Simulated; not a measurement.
# B on Ag(111): change of the work function

Wanted: Δφ(θ) for B/Ag(111), starting from the fcc site.

Main program and level: unnamed code; plane-wave DFT, PBE, built-in PAW.

### Step 1. Set-up

The cell holds 4 atoms: 4 Ag. Its edges and angles: a = 2.892 Å, b = 2.892 Å, c = 25.084 Å, α = 90.0°, β = 90.0°, γ = 60.0°. Vacuum lies along c.

### Step 2. The clean slab

The bare slab comes first, as the zero from which every change is counted. The two lowest layers are held at bulk places and the upper ones relax. The dipole correction removes the false field that a one-sided slab makes across the periodic vacuum, so each face gets a flat vacuum level of its own.

input.yaml

```yaml
crystal:
  lattice:
    - [2.8920667351, 0.0, 0.0]
    - [1.4460333675, 2.504603262, 0.0]
    - [0.0, 0.0, 25.084087803]
  atoms:
    - { symbol: Ag, position: [0.0, 0.0, 0.3587931947] }
    - { symbol: Ag, position: [0.3333333333, 0.3333333333, 0.4529310649] }
    - { symbol: Ag, position: [0.6666666667, 0.6666666667, 0.5470689351] }
    - { symbol: Ag, position: [0.0, 0.0, 0.6412068053] }
kpoints:
  mp_grid: { grid: [12, 12, 1] }
hamiltonian:
  xc: pbe
scf:
  occupations: { method: fermi_dirac, width: 0.1 }
  convergence: { dr2_threshold: 1.0e-08 }
efield:
  axis: 3
  dipole_correction: true
  ramp_position: 0.97
  ramp_width: 0.06
relax:
  f_tol: 0.02
  max_steps: 60
  constraints: [{ sites: [0, 1] }]
output:
  write_potential: true
  write_density: true
  volumetric_format: npy
```

Run with:

```bash
$ dft run input.yaml --threads 4 --pin off --max-ram 16384MiB --backend cpu --events-out ev --progress --plain --runs-dir out
```

Numbers of over 12 decimals in the logs are rounded to 6 here.

The log of the run:

```text
Engine: dft, x86_64-unknown-linux-gnu
Pseudopotentials: kind: paw
Pseudopotential: Ag, paw, valence charge 19, recommended cutoff 420 eV (normal), Ag.paw
Functional definition: PBE
  parameter kappa = 0.804
  parameter beta = 0.066725
  exchange = pbe_x(kappa = kappa, mu = beta*pi^2/3)
  correlation = pbe_c(beta = beta)
Crystal: 4 atoms, lattice volume = 181.696 Å³
Basis set: ecut = 420 eV, 3551 PW (Γ), exchange–correlation on 40×40×360 points (8 copies of the dense FFT grid, shifted against one another)
Bands: 46, of which v1, the nominal top of the filled ones, is band 38 counted from 1 (37 counted from 0)
Symmetry: 6 space group operations
k-points: 19 of 144 (time reversal used)
Non-local potential: Ag, projectors of the file, l = 0: 3, l = 1: 2, l = 2: 2, l = 3: 1
PAW form: soft (Blöchl's): semilocal exchange-correlation on the pseudo side does not see the compensation charge
PAW one-centre angular grid: Ag, 590 points (default); XC on 64 Gauss nodes
Initial density: superposition of atomic densities (neutral atoms: chi_scale 0, normalization atom), corrected by the library's trained network
Initial wavefunctions: pseudopotential atomic-orbital guess
Functional: x = pbe(κ = 0.804, μ = 0.219515), c = pbe(β = 0.066725)
SCF iter   1: F=—  HF=-30361.536039 eV  |F-HF|=—  |Δ(HF+E_count)|=         —  Δρ=1.43e-3  dr2=2.13e-2  ethr=1.77e-3  p=0.000 e·Å  D=2.60e-13 V/Å  ΔV_dip=-0.00 eV  dr2_dipole=1.52e-9  V_vac-E_F(+/−)=4.39/4.39 eV  ⟨swp⟩=7.4  Hψ=3672  notcnv=0  defer=12
efield: sawtooth ramp at fractional position 0.9700 (set: `efield.ramp_position`, or a place that a band, a saddle search or an elastic batch's reference lends), width 0.0600; the density the first Hamiltonian is built on has a dipole p = 0.000 e·Å; the dipole correction subtracts the counter field D = 2.60e-13 V/Å, which shifts the + side's vacuum level by -0.00 eV against the − side's; the planar-averaged density in the ramp window peaks in size at 3.3e-6 e/Å³
preconditioner: auto → LDOS  [metal: Δε(μ)=0.132 eV  Ē_g=9.346 eV  σ=0.100 eV  W_gap=0.32  n_scr=18 (ndim 8)  ℏωp=18.3 eV  f_vac=0.583  D(μ)=0.82/eV (n_scr^D=6)  β→1.0]
SCF iter   2: F=—  HF=-30361.540487 eV  |F-HF|=—  |Δ(HF+E_count)|=   4.45e-3  Δρ=1.71e-3  dr2=1.09e-2  ethr=2.80e-5  p=-0.000 e·Å  D=-9.71e-6 V/Å  ΔV_dip=0.00 eV  dr2_dipole=2.65e-10  V_vac-E_F(+/−)=4.43/4.43 eV  ⟨swp⟩=2.2  Hψ=1740  notcnv=0  defer=25
SCF iter   3: F=—  HF=-30361.538903 eV  |F-HF|=—  |Δ(HF+E_count)|=   1.58e-3  Δρ=5.15e-4  dr2=3.95e-4  ethr=1.43e-5  p=-0.000 e·Å  D=-2.42e-6 V/Å  ΔV_dip=0.00 eV  dr2_dipole=6.35e-10  V_vac-E_F(+/−)=4.45/4.45 eV  ⟨swp⟩=2.0  Hψ=1312  notcnv=0  defer=25
SCF iter   4: F=—  HF=-30361.538836 eV  |F-HF|=—  |Δ(HF+E_count)|=   6.70e-5  Δρ=7.08e-5  dr2=1.22e-5  ethr=5.20e-7  p=-0.000 e·Å  D=-1.66e-6 V/Å  ΔV_dip=0.00 eV  dr2_dipole=2.22e-10  V_vac-E_F(+/−)=4.45/4.45 eV  ⟨swp⟩=3.2  Hψ=1672  notcnv=0  defer=25
SCF iter   5: F=—  HF=-30361.538841 eV  |F-HF|=—  |Δ(HF+E_count)|=   4.57e-6  Δρ=2.65e-5  dr2=1.77e-6  ethr=1.60e-8  p=-0.000 e·Å  D=-6.24e-8 V/Å  ΔV_dip=0.00 eV  dr2_dipole=2.13e-12  V_vac-E_F(+/−)=4.45/4.45 eV  ⟨swp⟩=2.6  Hψ=1527  notcnv=0  defer=25
SCF iter   6: F=—  HF=-30361.538866 eV  |F-HF|=—  |Δ(HF+E_count)|=   2.56e-5  Δρ=9.20e-6  dr2=1.40e-7  ethr=2.33e-9  p=0.000 e·Å  D=9.55e-8 V/Å  ΔV_dip=-0.00 eV  dr2_dipole=5.77e-13  V_vac-E_F(+/−)=4.46/4.46 eV  ⟨swp⟩=2.2  Hψ=1219  notcnv=0  defer=25
SCF iter   7: F=—  HF=-30361.538866 eV  |F-HF|=—  |Δ(HF+E_count)|=   3.58e-8  Δρ=3.14e-6  dr2=2.09e-8  ethr=1.84e-10  p=0.000 e·Å  D=3.04e-8 V/Å  ΔV_dip=-0.00 eV  dr2_dipole=6.05e-13  V_vac-E_F(+/−)=4.46/4.46 eV  ⟨swp⟩=2.4  Hψ=1593  notcnv=0  defer=25
SCF iter   8: F=-30361.538866 eV  HF=-30361.538866 eV  |F-HF|=2.71e-9  |Δ(HF+E_count)|=   5.29e-9  Δρ=6.78e-7  dr2=5.64e-10  ethr=1.32e-11  p=-0.000 e·Å  D=-6.97e-9 V/Å  ΔV_dip=0.00 eV  dr2_dipole=1.63e-14  V_vac-E_F(+/−)=4.46/4.46 eV  ⟨swp⟩=8.7  Hψ=5215  notcnv=0
SCF 1 converged in 8 iterations: F = -30361.538866 eV  dr2 = 5.64e-10
  greatest PAW one-centre occupation: 1.000 electrons in one spin orbital (limit 2), on the Ag atom at site 1 (counted from 0), in its partial waves of l = 0
relax step   1: F+E_penalty+E_count = -30361.53886649 eV  Δ(F+E_penalty+E_count) = +0.000e0 eV  max|allowed force component| = 1.394e-1 eV/Å  Δτ_max = 0.0000 Å  (8 SCF iters, accepted)
Initial density: handed on by an earlier stage of this run
Initial wavefunctions: those handed on with the density
iter 1 solved again at ethr=1.65e-5 eV; its pass at ethr=3.10e-3 eV (dr2=1.25e-2 eV) is discarded
SCF iter   1: F=—  HF=-30361.545711 eV  |F-HF|=—  |Δ(HF+E_count)|=         —  Δρ=2.56e-3  dr2=1.12e-2  ethr=1.65e-5  p=-0.000 e·Å  D=-2.73e-8 V/Å  ΔV_dip=0.00 eV  dr2_dipole=8.08e-5  V_vac-E_F(+/−)=4.45/4.45 eV  ⟨swp⟩=2.0  Hψ=3443  notcnv=0  defer=33
efield: sawtooth ramp at fractional position 0.9700 (set: `efield.ramp_position`, or a place that a band, a saddle search or an elastic batch's reference lends), width 0.0600; the density the first Hamiltonian is built on has a dipole p = -0.000 e·Å; the dipole correction subtracts the counter field D = -2.73e-8 V/Å, which shifts the + side's vacuum level by +0.00 eV against the − side's; the planar-averaged density in the ramp window peaks in size at 6.5e-7 e/Å³
preconditioner: auto → LDOS  [metal: Δε(μ)=0.209 eV  Ē_g=9.267 eV  σ=0.100 eV  W_gap=0.48  n_scr=18 (ndim 8)  ℏωp=18.3 eV  f_vac=0.579  D(μ)=0.92/eV (n_scr^D=6)  β→1.0]
SCF iter   2: F=—  HF=-30361.545729 eV  |F-HF|=—  |Δ(HF+E_count)|=   1.82e-5  Δρ=2.20e-3  dr2=1.62e-2  ethr=1.47e-5  p=0.001 e·Å  D=1.26e-3 V/Å  ΔV_dip=-0.03 eV  dr2_dipole=1.53e-3  V_vac-E_F(+/−)=4.40/4.43 eV  ⟨swp⟩=2.1  Hψ=1485  notcnv=0  defer=33
SCF iter   3: F=—  HF=-30361.542237 eV  |F-HF|=—  |Δ(HF+E_count)|=   3.49e-3  Δρ=4.16e-4  dr2=3.20e-4  ethr=1.47e-5  p=-0.002 e·Å  D=-1.87e-3 V/Å  ΔV_dip=0.05 eV  dr2_dipole=4.02e-5  V_vac-E_F(+/−)=4.49/4.44 eV  ⟨swp⟩=2.0  Hψ=1399  notcnv=0  defer=33
SCF iter   4: F=—  HF=-30361.542206 eV  |F-HF|=—  |Δ(HF+E_count)|=   3.17e-5  Δρ=2.30e-4  dr2=1.11e-4  ethr=4.21e-7  p=-0.001 e·Å  D=-1.01e-3 V/Å  ΔV_dip=0.03 eV  dr2_dipole=2.24e-7  V_vac-E_F(+/−)=4.47/4.44 eV  ⟨swp⟩=2.2  Hψ=1528  notcnv=0  defer=33
SCF iter   5: F=—  HF=-30361.542194 eV  |F-HF|=—  |Δ(HF+E_count)|=   1.19e-5  Δρ=3.25e-5  dr2=3.43e-6  ethr=1.46e-7  p=-0.001 e·Å  D=-1.14e-3 V/Å  ΔV_dip=0.03 eV  dr2_dipole=7.57e-7  V_vac-E_F(+/−)=4.47/4.44 eV  ⟨swp⟩=2.0  Hψ=1327  notcnv=0  defer=33
SCF iter   6: F=—  HF=-30361.542212 eV  |F-HF|=—  |Δ(HF+E_count)|=   1.83e-5  Δρ=1.26e-5  dr2=3.00e-7  ethr=4.51e-9  p=-0.001 e·Å  D=-1.17e-3 V/Å  ΔV_dip=0.03 eV  dr2_dipole=8.74e-9  V_vac-E_F(+/−)=4.47/4.44 eV  ⟨swp⟩=2.0  Hψ=1297  notcnv=0  defer=33
SCF iter   7: F=—  HF=-30361.542212 eV  |F-HF|=—  |Δ(HF+E_count)|=   9.44e-8  Δρ=3.85e-6  dr2=3.51e-8  ethr=3.94e-10  p=-0.001 e·Å  D=-1.17e-3 V/Å  ΔV_dip=0.03 eV  dr2_dipole=2.80e-12  V_vac-E_F(+/−)=4.47/4.44 eV  ⟨swp⟩=2.0  Hψ=1501  notcnv=0  defer=33
SCF iter   8: F=-30361.542212 eV  HF=-30361.542212 eV  |F-HF|=2.99e-9  |Δ(HF+E_count)|=   2.52e-8  Δρ=8.95e-7  dr2=1.21e-9  ethr=1.32e-11  p=-0.001 e·Å  D=-1.16e-3 V/Å  ΔV_dip=0.03 eV  dr2_dipole=2.58e-11  V_vac-E_F(+/−)=4.47/4.44 eV  ⟨swp⟩=9.0  Hψ=5307  notcnv=0
SCF 2 converged in 8 iterations: F = -30361.542212 eV  dr2 = 1.21e-9
relax step   2: F+E_penalty+E_count = -30361.54221217 eV  Δ(F+E_penalty+E_count) = -3.346e-3 eV  max|allowed force component| = 5.879e-2 eV/Å  Δτ_max = 0.1208 Å  (8 SCF iters, accepted)
SCF iter   1: F=—  HF=-30361.543996 eV  |F-HF|=—  |Δ(HF+E_count)|=         —  Δρ=9.71e-4  dr2=1.77e-3  ethr=2.01e-5  p=-0.001 e·Å  D=-1.16e-3 V/Å  ΔV_dip=0.03 eV  dr2_dipole=5.25e-5  V_vac-E_F(+/−)=4.48/4.45 eV  ⟨swp⟩=3.8  Hψ=2048  notcnv=0  defer=33
efield: sawtooth ramp at fractional position 0.9700 (set: `efield.ramp_position`, or a place that a band, a saddle search or an elastic batch's reference lends), width 0.0600; the density the first Hamiltonian is built on has a dipole p = -0.001 e·Å; the dipole correction subtracts the counter field D = -1.16e-3 V/Å, which shifts the + side's vacuum level by +0.03 eV against the − side's; the planar-averaged density in the ramp window peaks in size at 7.8e-7 e/Å³
preconditioner: auto → LDOS  [metal: Δε(μ)=0.206 eV  Ē_g=9.288 eV  σ=0.100 eV  W_gap=0.47  n_scr=18 (ndim 8)  ℏωp=18.3 eV  f_vac=0.581  D(μ)=0.89/eV (n_scr^D=6)  β→1.0]
SCF iter   2: F=—  HF=-30361.544014 eV  |F-HF|=—  |Δ(HF+E_count)|=   1.81e-5  Δρ=9.28e-4  dr2=2.53e-3  ethr=2.33e-6  p=-0.002 e·Å  D=-1.70e-3 V/Å  ΔV_dip=0.04 eV  dr2_dipole=3.84e-5  V_vac-E_F(+/−)=4.50/4.46 eV  ⟨swp⟩=2.7  Hψ=1897  notcnv=0  defer=33
SCF iter   3: F=—  HF=-30361.543440 eV  |F-HF|=—  |Δ(HF+E_count)|=   5.74e-4  Δρ=1.90e-4  dr2=6.10e-5  ethr=2.33e-6  p=-0.001 e·Å  D=-6.14e-4 V/Å  ΔV_dip=0.02 eV  dr2_dipole=4.87e-6  V_vac-E_F(+/−)=4.47/4.45 eV  ⟨swp⟩=2.0  Hψ=1396  notcnv=0  defer=33
SCF iter   4: F=—  HF=-30361.543423 eV  |F-HF|=—  |Δ(HF+E_count)|=   1.78e-5  Δρ=8.92e-5  dr2=1.40e-5  ethr=8.03e-8  p=-0.001 e·Å  D=-8.67e-4 V/Å  ΔV_dip=0.02 eV  dr2_dipole=8.59e-9  V_vac-E_F(+/−)=4.47/4.45 eV  ⟨swp⟩=2.5  Hψ=1546  notcnv=0  defer=33
SCF iter   5: F=—  HF=-30361.543428 eV  |F-HF|=—  |Δ(HF+E_count)|=   5.44e-6  Δρ=1.46e-5  dr2=9.75e-7  ethr=1.84e-8  p=-0.001 e·Å  D=-8.27e-4 V/Å  ΔV_dip=0.02 eV  dr2_dipole=2.55e-7  V_vac-E_F(+/−)=4.47/4.45 eV  ⟨swp⟩=2.0  Hψ=1332  notcnv=0  defer=33
SCF iter   6: F=—  HF=-30361.543462 eV  |F-HF|=—  |Δ(HF+E_count)|=   3.41e-5  Δρ=4.76e-6  dr2=6.34e-8  ethr=1.28e-9  p=-0.001 e·Å  D=-8.00e-4 V/Å  ΔV_dip=0.02 eV  dr2_dipole=9.80e-9  V_vac-E_F(+/−)=4.47/4.45 eV  ⟨swp⟩=2.0  Hψ=1200  notcnv=0  defer=33
SCF iter   7: F=—  HF=-30361.543462 eV  |F-HF|=—  |Δ(HF+E_count)|=   2.80e-8  Δρ=1.89e-6  dr2=1.05e-8  ethr=1.32e-11  p=-0.001 e·Å  D=-7.97e-4 V/Å  ΔV_dip=0.02 eV  dr2_dipole=1.63e-11  V_vac-E_F(+/−)=4.47/4.45 eV  ⟨swp⟩=9.1  Hψ=5612  notcnv=0
SCF iter   8: F=-30361.543462 eV  HF=-30361.543462 eV  |F-HF|=9.75e-10  |Δ(HF+E_count)|=   4.10e-9  Δρ=4.65e-7  dr2=2.72e-10  ethr=1.32e-11  p=-0.001 e·Å  D=-7.96e-4 V/Å  ΔV_dip=0.02 eV  dr2_dipole=9.85e-14  V_vac-E_F(+/−)=4.47/4.45 eV  ⟨swp⟩=8.2  Hψ=5047  notcnv=0
SCF 3 converged in 8 iterations: F = -30361.543462 eV  dr2 = 2.72e-10
relax step   3: F+E_penalty+E_count = -30361.54346218 eV  Δ(F+E_penalty+E_count) = -1.250e-3 eV  max|allowed force component| = 3.526e-3 eV/Å  Δτ_max = 0.0437 Å  (8 SCF iters, accepted)
NSCF: frozen V_eff on 19 k-points
the band table was solved once a step of the walk had ended and its energy, with any forces and stress, was formed, with the checks that follow a solve (4634 applications of the Hamiltonian). They found nothing against the state; the energy, forces and stress were not computed again (output.eigenvalues in the input reference)
SCF converged after 8 iterations
Free energy (F): -30361.543462 eV
Harris-Foulkes:  -30361.543462 eV  (|F-HF|=9.75e-10)
Internal energy: -30361.511446 eV  (E = F + TS)
E sigma→0 (E₀):  -30361.527454 eV
Entropy (-TS):   -0.032016 eV (-8.004 meV/atom)
Fermi energy:    3.774940 eV
Dipole field:    D = -0.000797 V/Å  (p = -0.000800 e·Å, saw-weighted, corrected)
Work function:   Φ+ = 4.4694 eV   Φ− = 4.4494 eV
Levels:          The Fermi level and band energies are counted from a zero that moves with the ramp; work functions are not
--- Per-component energies (eV) ---
  E_band       = -1960.547775
  E_kinetic    = 2109.099075
  E_local      = -128020.276693  (includes V_loc(G=0)·N_el)
  E_nonlocal   = 320.756909
  E_hartree    = 63107.808708
  E_xc         = -738.272181
  E_vxc        = -937.843934  (∫ρ·V_xc dr)
  E_paw        = -15609.056264  (= ΣΔE_a)
  E_vpaw       = -1647.903650  (= ΣTr[D̂ρ^β])
  E_aug_tail   = 0.001306  (compensation charges beyond the density's cutoff)
  E_efield     = 0.000000  (sawtooth field / dipole correction)
  E_vefield    = 0.001582  (∫n·V_field dr)
  E_ewald      = 48468.427694
  E_smearing   = -0.032016  (= −TS)
  E_closure    = -0.000000  (closes the sum)
  Σ components = -30361.543462   (vs F -30361.543462, Δ=0.00e0)
--- Forces (eV/Å), atoms counted from 1 ---
  atom   1  Ag    -0.00000000     0.00000000    -0.13252267
  atom   2  Ag     0.00000000    -0.00000000     0.12981904
  atom   3  Ag    -0.00000000    -0.00000000     0.00352622
  atom   4  Ag    -0.00000000     0.00000000    -0.00082127
  max |Σ_I F_I| component: 1.31e-6 eV/Å
--- Band table (eV; the first three rows and the last of 19) ---
  k-point 0: bands = [... 34 lower, 0.3804, 0.4880, 0.4880, 0.7234, 0.7234, 2.7357, 3.9494, 7.7601, ... 4 higher]
  k-point 1: bands = [... 34 lower, 0.3192, 0.4035, 0.4876, 0.7293, 1.0045, 3.0032, 4.3438, 7.8970, ... 4 higher]
  k-point 2: bands = [... 34 lower, 0.1786, 0.4121, 0.4831, 0.7430, 1.5725, 3.6517, 5.3129, 8.3086, ... 4 higher]
  k-point 18: bands = [... 34 lower, 0.6631, 0.6714, 7.1502, 7.3285, 7.3357, 8.0731, 8.0825, 8.4313, ... 4 higher]
--- Relaxed structure (3 steps of the walk, 3 accepted, 0 SCFs on fresh bases) ---
  F+E_penalty+E_count = -30361.54346218 eV   max|allowed force component| = 3.526e-3 eV/Å
  atoms:
    - { symbol: Ag, position: [0.0, 0.0, 0.3587931947] }
    - { symbol: Ag, position: [0.333333, 0.333333, 0.452931] }
    - { symbol: Ag, position: [0.666667, 0.666667, 0.548158] }
    - { symbol: Ag, position: [2.5445411667508047e-18, -1.1400014543183414e-18, 0.644283] }
```

Run time: 19 s. Hardware: 4 threads of Intel Xeon Platinum 8259CL at 2.50GHz (Skylake/Cascade Lake), shared host; peak memory 0.58 GiB.

Step by step:

| step | energy less that of the first step (eV) | largest force component (eV/Å) |
| --- | --- | --- |
| 1 | 0.0000 | 0.1394 |
| 2 | -0.0033 | 0.0588 |
| 3 | -0.0046 | 0.0035 |

The run keeps the 6 symmetry operations that it works with, so distortions that break them were not tested.

The atoms that moved most (Å):

| atom | dx | dy | dz | length |
| --- | --- | --- | --- | --- |
| Ag4 | 0.000 | 0.000 | 0.077 | 0.077 |
| Ag3 | 0.000 | 0.000 | 0.027 | 0.027 |

Numbers from this step:

```
energy at zero smearing   : -30361.5275 eV
work function, upper face : 4.469 eV
dipole along the normal   : -8.00e-4 e·Å
```

Running mean over 2.361 Å of the planar mean; the ramp of the sawtooth is left out. The electron's electrostatic potential energy less the Fermi level by z:

z (Å), electron's electrostatic potential energy less the Fermi level (eV) and a bar from the least value:
```
      3.5       4.45 ##############################
      4.0       4.45 ##############################
      4.5       4.45 ##############################
      5.0       4.44 ##############################
      5.5       4.43 ##############################
      6.0       4.38 ##############################
      6.5       4.19 #############################
      7.0       3.48 ###########################
      7.5       1.20 #####################
      8.0      -2.25 ###########
      8.5      -4.95 ###
      9.0      -5.85 #
      9.5      -6.00 
     10.0      -6.03 
     10.5      -6.04 
     11.0      -6.05 
     11.5      -6.03 
     12.0      -5.92 
     12.5      -5.85 #
     13.0      -5.89 
     13.5      -5.99 
     14.0      -5.97 
     14.5      -5.78 #
     15.0      -5.68 #
     15.5      -5.78 #
     16.0      -5.86 #
     16.5      -5.38 ##
     17.0      -3.28 ########
     17.5       0.15 ##################
     18.0       2.97 ##########################
     18.5       4.08 #############################
     19.0       4.36 ##############################
     19.5       4.44 ##############################
     20.0       4.46 ##############################
     20.5       4.47 ##############################
     21.0       4.47 ##############################
     21.5       4.47 ##############################
     22.0       4.47 ##############################
```

The relaxation took 3 steps and lowered the energy by 0.0046 eV; the largest force on the free atoms ends at 0.0035 eV/Å.

The work function of the upper face is 4.47 eV.

(Part 1 of 4 ends here.)

[Logs are printed without paths, hosts, clocks, repeated set-up lines and the standing remarks that a program may print on its own settings, such as how far it seeks lower states.]

[Hosts, paths, dates, database ids (printed as entryN), source tags and the programs' standing remarks are cut or masked in the printed files.]

[Maps of the electrostatic potential energy from the program leave out the sawtooth potential of an applied field or a dipole correction, so their vacuum need not be flat; planar profiles and work functions include it.]
